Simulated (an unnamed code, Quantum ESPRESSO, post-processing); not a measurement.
# 1T-MgF2, 1 layer in a field-effect set-up, part 4 of 8

Aim: where the induced charge goes and how the bands change when 1T-MgF2, 1 layer is doped by a gate.

Quantum ESPRESSO 7.5; plane-wave DFT, LDA, GBRV ultrasoft pseudopotentials; geometry by the unnamed code with PAW datasets.

So far. Step 3 (Self-consistent run: neutral sheet, no gate): The run needed 14 iterations to bring the estimated error under 1e-07 Ry.

### Step 7. Ground state: charge 0.0166 e against a gate

gate = .true. adds a charged plate at zgate that balances tot_charge; a barrier (block_1 to block_2, block_height) keeps the electrons off it, and dipfield leaves the far side free of field. Negative tot_charge adds electrons. The total energies that the log prints beside a gate are not used here.

Input file g1.in:

```
&control
  prefix = 'g1'
  outdir = './out'
  pseudo_dir = './pseudo'
  calculation = 'scf'
  tprnfor = .true.
  tefield = .true.
  dipfield = .true.
  gate = .true.
/
&system
  ibrav = 0
  nat = 3
  ntyp = 2
  ecutwfc = 40
  ecutrho = 200
  occupations = 'smearing'
  smearing = 'fd'
  degauss = 0.004
  edir = 3
  emaxpos = 0.231812
  eopreg = 0.01
  eamp = 0.0
  zgate = 0.243812
  block = .true.
  block_1 = 0.159739
  block_2 = 0.327885
  block_height = 2.0
  tot_charge = 0.0166
  nbnd = 18
/
&electrons
  conv_thr = 1e-07
  mixing_beta = 0.4
  electron_maxstep = 120
  mixing_mode = 'local-TF'
  startingpot = 'file'
/
ATOMIC_SPECIES
  F   18.9984  f_lda_v1.4.uspp.F.UPF
  Mg  24.3050  mg_lda_v1.4.uspp.F.UPF
CELL_PARAMETERS angstrom
  3.10897966764449 0.00000000000000 -0.00000000000000
  -1.55448983382225 2.69245537202943 0.00000000000000
  -0.00000000000000 0.00000000000000 23.78885438200000
ATOMIC_POSITIONS crystal
  F   0.666666666667 0.333333333333 0.460363033440
  Mg  -0.000000000000 0.000000000000 0.499999999119
  F   0.333333333333 0.666666666667 0.539636967441
K_POINTS automatic
  12 12 1 0 0 0
```

Command:

```sh
$ cp -r out/g0.save out/g1.save
$ OMP_NUM_THREADS=1 mpirun -n 4 pw.x -nk 4 -in g1.in > g1.out
```

Output:

```text
[banner, memory and clock lines left out]
Program PWSCF v.7.5 starts
[citation notice left out]

[...]
Message from routine setup:
[...]
bravais-lattice index     =            0
     lattice parameter (alat)  =       5.8751  a.u.
     unit-cell volume          =    1343.8058 (a.u.)^3
     number of atoms/cell      =            3
     number of atomic types    =            2
     number of electrons       =        23.98
     number of Kohn-Sham states=           18
     kinetic-energy cutoff     =      40.0000  Ry
     charge density cutoff     =     200.0000  Ry
     scf convergence threshold =      1.0E-07
     mixing beta               =       0.4000
     number of iterations used =            8  local-TF  mixing
     Exchange-correlation=  SLA  PZ   NOGX NOGC
                           (   1   1   0   0   0   0   0)

[...]
PseudoPot. # 1 for F  read from file:
     ./pseudo/f_lda_v1.4.uspp.F.UPF
     Pseudo is Ultrasoft, Zval =  7.0
     Generated by new atomic code, or converted to UPF format
     Using radial grid of  799 points,  4 beta functions with:
                l(1) =   0
                l(2) =   0
                l(3) =   1
                l(4) =   1
     Q(r) pseudized with  8 coefficients,  rinner =    0.950   0.950   0.950

     PseudoPot. # 2 for Mg read from file:
     ./pseudo/mg_lda_v1.4.uspp.F.UPF
     Pseudo is Ultrasoft, Zval = 10.0
     Generated by new atomic code, or converted to UPF format
     Using radial grid of  821 points,  7 beta functions with:
                l(1) =   0
                l(2) =   0
                l(3) =   0
                l(4) =   1
                l(5) =   1
                l(6) =   2
                l(7) =   2
     Q(r) pseudized with  8 coefficients,  rinner =    1.200   1.200   1.200
                                                       1.200   1.200

     atomic species   valence    mass     pseudopotential
     F                 7.00    18.99840     F ( 1.00)
     Mg               10.00    24.30500     Mg( 1.00)

      6 Sym. Ops. (no inversion) found

                                    s                        frac. trans.

      isym =  1     identity

 cryst.   s( 1) = (     1          0          0      )
                  (     0          1          0      )
                  (     0          0          1      )

 cart.    s( 1) = (  1.0000000  0.0000000  0.0000000 )
                  (  0.0000000  1.0000000  0.0000000 )
                  (  0.0000000  0.0000000  1.0000000 )

      isym =  2     120 deg rotation - cryst. axis [0,0,1]

 cryst.   s( 2) = (     0          1          0      )
                  (    -1         -1          0      )
                  (     0          0          1      )

 cart.    s( 2) = ( -0.5000000 -0.8660254  0.0000000 )
                  (  0.8660254 -0.5000000  0.0000000 )
                  (  0.0000000  0.0000000  1.0000000 )

      isym =  3     120 deg rotation - cryst. axis [0,0,-1]

 cryst.   s( 3) = (    -1         -1          0      )
                  (     1          0          0      )
                  (     0          0          1      )

 cart.    s( 3) = ( -0.5000000  0.8660254  0.0000000 )
                  ( -0.8660254 -0.5000000  0.0000000 )
                  (  0.0000000  0.0000000  1.0000000 )

      isym =  4     inv. 180 deg rotation - cart. axis [1,0,0]

 cryst.   s( 4) = (    -1          0          0      )
                  (     1          1          0      )
                  (     0          0          1      )

 cart.    s( 4) = ( -1.0000000 -0.0000000  0.0000000 )
                  (  0.0000000  1.0000000  0.0000000 )
                  (  0.0000000  0.0000000  1.0000000 )

      isym =  5     inv. 180 deg rotation - cryst. axis [0,1,0]

 cryst.   s( 5) = (     1          1          0      )
                  (     0         -1          0      )
                  (     0          0          1      )

 cart.    s( 5) = (  0.5000000  0.8660254  0.0000000 )
                  (  0.8660254 -0.5000000  0.0000000 )
                  (  0.0000000  0.0000000  1.0000000 )

      isym =  6     inv. 180 deg rotation - cryst. axis [1,1,0]

 cryst.   s( 6) = (     0         -1          0      )
                  (    -1          0          0      )
                  (     0          0          1      )

 cart.    s( 6) = (  0.5000000 -0.8660254  0.0000000 )
                  ( -0.8660254 -0.5000000  0.0000000 )
                  (  0.0000000  0.0000000  1.0000000 )

[...]
number of k points=    19  Fermi-Dirac smearing, width (Ry)=  0.0040
[...]
Dense  grid:    64085 G-vectors     FFT dimensions: (  27,  27, 216)

     Smooth grid:    45907 G-vectors     FFT dimensions: (  24,  24, 192)

     Adding charged plate to compensate the charge of the system - add_gatefield
     see PRB 89, 245406 (2014), works only for 2D systems perpendicular to z
                                i.e. 3rd lattice vector is (0,0,c)

        prefactor of the potential in [Ha a.u.]:     0.003489
               position of the gate within cell:     0.24381
         ion-gate + gate-gate contribution to the total energy:     1.428662
                         gate-gate contribution:     0.000434

        Adding potential to prevent charge spilling into region of the gate
        Potential is linearly increased and decreased within the first/last eopreg of block_size
[...]
------------------
[...]
negative rho (up, down):  1.529E-04 0.000E+00

[...]
Dipole                0.1481 Ry au,          0.3765 Debye
[...]
total energy              =    -221.34473750 Ry
     estimated scf accuracy    <       0.00000529 Ry

     iteration #  7     ecut=    40.00 Ry     beta= 0.40
[...]
[...]
------------------
[...]
negative rho (up, down):  2.191E-04 0.000E+00

[...]
Dipole                0.1506 Ry au,          0.3828 Debye
[...]
total energy              =    -221.34473794 Ry
     estimated scf accuracy    <       0.00000312 Ry

     iteration #  8     ecut=    40.00 Ry     beta= 0.40
[...]
[...]
------------------
[...]
negative rho (up, down):  2.930E-04 0.000E+00

[...]
Dipole                0.1562 Ry au,          0.3971 Debye
[...]
total energy              =    -221.34473768 Ry
     estimated scf accuracy    <       0.00000133 Ry

     iteration #  9     ecut=    40.00 Ry     beta= 0.40
[...]
[...]
------------------
[...]
negative rho (up, down):  2.816E-04 0.000E+00

[...]
Dipole                0.1572 Ry au,          0.3995 Debye
[...]
total energy              =    -221.34473767 Ry
     estimated scf accuracy    <       0.00000024 Ry

     iteration # 10     ecut=    40.00 Ry     beta= 0.40
[...]
[...]
------------------
[...]
negative rho (up, down):  2.971E-04 0.000E+00

[...]
Dipole                0.1579 Ry au,          0.4013 Debye
[...]
total energy              =    -221.34473767 Ry
     estimated scf accuracy    <       0.00000011 Ry

     iteration # 11     ecut=    40.00 Ry     beta= 0.40
[...]
[...]
------------------
[...]
negative rho (up, down):  3.095E-04 0.000E+00

[...]
Dipole                0.1576 Ry au,          0.4006 Debye
[...]
End of self-consistent calculation

          k = 0.0000 0.0000 0.0000 (  5689 PWs)   bands (ev):

   -78.2942 -45.7516 -45.7176 -45.7176 -28.1294 -27.2403 -10.2978  -9.3885
    -9.3885  -8.7189  -8.7189  -8.5643  -0.9776   0.9905   1.5815   2.1181
     2.8916   3.9261

     occupation numbers
     1.0000   1.0000   1.0000   1.0000   1.0000   1.0000   1.0000   1.0000
     1.0000   1.0000   1.0000   0.9997   0.0000   0.0000   0.0000   0.0000
     0.0000   0.0000

          k = 0.0000 0.0962 0.0000 (  5669 PWs)   bands (ev):

   -78.2940 -45.7509 -45.7212 -45.7183 -28.0984 -27.2415 -10.2931  -9.5563
    -9.4142  -8.8249  -8.7315  -8.4824  -0.7378   1.1376   1.7268   2.2654
     3.0372   4.0637

     occupation numbers
     1.0000   1.0000   1.0000   1.0000   1.0000   1.0000   1.0000   1.0000
     1.0000   1.0000   1.0000   0.9987   0.0000   0.0000   0.0000   0.0000
     0.0000   0.0000

[...]
the Fermi energy is    -8.1211 ev

!    total energy              =    -221.34473769 Ry
     estimated scf accuracy    <       0.00000004 Ry
     smearing contrib. (-TS)   =      -0.00035040 Ry
     internal energy E=F+TS    =    -221.34438728 Ry

     The total energy is F=E-TS. E is the sum of the following terms:
     one-electron contribution =   -1538.62354491 Ry
     hartree contribution      =     767.77937603 Ry
     xc contribution           =     -34.90448818 Ry
     ewald contribution        =     582.97537518 Ry
     electric field correction =       0.00023231 Ry
     gate field correction     =       1.42866230 Ry

     convergence has been achieved in  11 iterations

     Forces acting on atoms (cartesian axes, Ry/au):

     atom    1 type  1   force =     0.00000000    0.00000000    0.02422392
     atom    2 type  2   force =     0.00000000    0.00000000   -0.00589528
     atom    3 type  1   force =     0.00000000    0.00000000   -0.01832864
     The non-local contrib.  to forces
     atom    1 type  1   force =     0.00000000    0.00000000    0.84673681
     atom    2 type  2   force =     0.00000000    0.00000000    0.01699137
     atom    3 type  1   force =     0.00000000    0.00000000   -0.79646499
     The ionic contribution  to forces
     atom    1 type  1   force =    -0.00000000    0.00000000  -36.49202416
     atom    2 type  2   force =     0.00000000   -0.00000000   -0.00000070
     atom    3 type  1   force =     0.00000000   -0.00000000   36.49202486
     The local contribution  to forces
     atom    1 type  1   force =    -0.00000000    0.00000000   35.71840295
     atom    2 type  2   force =     0.00000000    0.00000000    0.04114511
     atom    3 type  1   force =     0.00000000   -0.00000000  -35.67355370
     The core correction contribution to forces
     atom    1 type  1   force =     0.00000000    0.00000000    0.00000000
     atom    2 type  2   force =     0.00000000    0.00000000    0.00000000
     atom    3 type  1   force =     0.00000000    0.00000000    0.00000000
     The Hubbard contrib.    to forces
     atom    1 type  1   force =     0.00000000    0.00000000    0.00000000
     atom    2 type  2   force =     0.00000000    0.00000000    0.00000000
     atom    3 type  1   force =     0.00000000    0.00000000    0.00000000
     The SCF correction term to forces
     atom    1 type  1   force =     0.00000000    0.00000000   -0.00076627
     atom    2 type  2   force =    -0.00000002    0.00000002   -0.00072626
     atom    3 type  1   force =    -0.00000000   -0.00000000    0.00004574

     Gate contribution to forces:
     atom    1 type  1   force =    -0.00000000   -0.00000000   -0.02769215
     atom    2 type  2   force =    -0.00000000   -0.00000000   -0.03402819
     atom    3 type  1   force =    -0.00000000   -0.00000000   -0.01994732

     Total force =     0.030943     Total SCF correction =     0.001057

[...]
```

Read from the output:

- Fermi energy: -8.121 eV

The run needed 11 iterations to bring the estimated error under 1e-07 Ry.

### Step 8. Valence density

Input file g1.rho.in:

```
&inputpp
  prefix = 'g1'
  outdir = './out'
  filplot = 'g1.rho.dat'
  plot_num = 0
/
```

Command:

```sh
$ OMP_NUM_THREADS=1 mpirun -n 4 pp.x -in g1.rho.in > g1.rho.out
```

Read from the output:

| Property | Result |
| --- | --- |
| electrons by integration | 23.98 e |

The density integrates to 23.983 electrons, as the 23.98 of the input ask.

### Step 9. Potential by pp.x

The potential should show the barrier, the kink at the plate, the step of the dipole correction and a flat far side.

Input file g1.pot.in:

```
&inputpp
  prefix = 'g1'
  outdir = './out'
  filplot = 'g1.pot.dat'
  plot_num = 11
/
```

Command:

```sh
$ OMP_NUM_THREADS=1 mpirun -n 4 pp.x -in g1.pot.in > g1.pot.out
```

Output:

```text
[banner, memory and clock lines left out]
Program POST-PROC v.7.5 starts
[citation notice left out]

[...]
./out/g1.save/

[...]
negative rho (up, down):  3.095E-04 0.000E+00

     Adding external electric field

     Computed dipole along edir(3) :
        Dipole                0.1576 Ry au,          0.4006 Debye
        Dipole field          0.0015 Ry au,

        Potential amp.       -0.1312 Ry
        Total length         44.5049 bohr

     Calling punch_plot, plot_num =  11

     Adding external electric field

     Computed dipole along edir(3) :
        Dipole                0.1576 Ry au,          0.4006 Debye
        Dipole field          0.0015 Ry au,

        Potential amp.       -0.1312 Ry
        Total length         44.5049 bohr

     Writing data to file  g1.pot.dat
     Message from routine chdens:
     namelist plot not found or invalid, exiting
```

Electrostatic potential energy of an electron, with the sawtooth; zero at the Fermi level. Table of potential energy, planar mean by z:

z (Å), potential energy, planar mean (eV) and a bar from the least value:
```
        0        9.8 ###########
        1        9.8 ###########
        2        9.8 ###########
        3        9.8 ###########
        4       31.4 #########################
        5       37.0 #############################
        6       38.8 ##############################
        7       38.4 ##############################
        8       10.8 ###########
        9       10.5 ###########
       10        9.6 ###########
       11       -3.0 ##
       12       -6.3 
       13       -0.6 ####
       14        9.6 ###########
       15        9.8 ###########
       16        9.8 ###########
       17        9.8 ###########
       18        9.8 ###########
       19        9.8 ###########
       20        9.8 ###########
       21        9.8 ###########
       22        9.8 ###########
       23        9.8 ###########
```

### Step 10. Induced charge

The planar mean oscillates, so the rows of the table below give means over windows of 0.5 Å about each position, cut where the curve ends. Its maxima inside the range that stand out by 2 % of the span (Å: e/Å³): 10.90: 6.8e-5, 11.78: 8.4e-6, 12.78: 1.7e-4. Its minima: 10.35: -0.00141, 11.23: -6.6e-4, 12.45: -4.5e-4, 13.11: -4.3e-4.

Table of planar mean by z; means over each step:

z (Å), planar mean (e/Å³) and a bar from the least value:
```
      6.5    0.00000 ##############################
      7.0    0.00000 ##############################
      7.5    0.00000 ##############################
      8.0   -0.00001 ##############################
      8.5   -0.00003 #############################
      9.0   -0.00010 ############################
      9.5   -0.00034 #####################
     10.0   -0.00093 ######
     10.5   -0.00118 
     11.0   -0.00032 ######################
     11.5   -0.00020 #########################
     12.0   -0.00016 ##########################
     12.5   -0.00030 ######################
     13.0   -0.00017 ##########################
     13.5   -0.00020 #########################
     14.0   -0.00004 #############################
     14.5    0.00000 ##############################
     15.0    0.00000 ##############################
     15.5    0.00000 ##############################
```

Table of running integral, electrons below z by z:

```csv
z (Å),"running integral, electrons below z (e/Å²)"
6,-7.0e-9
7,-2.0e-7
8,-3.7e-6
9,-4.0e-5
10,-4.7e-4
11,-0.00134
12,-0.00158
13,-0.00179
14,-0.00198
15,-0.00198
16,-0.00198
17,-0.00198
18,-0.00198
19,-0.00198
20,-0.00198
21,-0.00198
22,-0.00198
23,-0.00198
```

(Part 4 of 8 ends here.)

[Logs are printed without paths, hosts, clocks, repeated set-up lines and the standing remarks that a program may print on its own settings, such as how far it seeks lower states.]

[Hosts, paths, dates, database ids (printed as entryN), source tags and the programs' standing remarks are cut or masked in the printed files.]

[Maps of the electrostatic potential energy from the unnamed code leave out the sawtooth potential of an applied field or a dipole correction, so their vacuum need not be flat; planar profiles and work functions include it.]
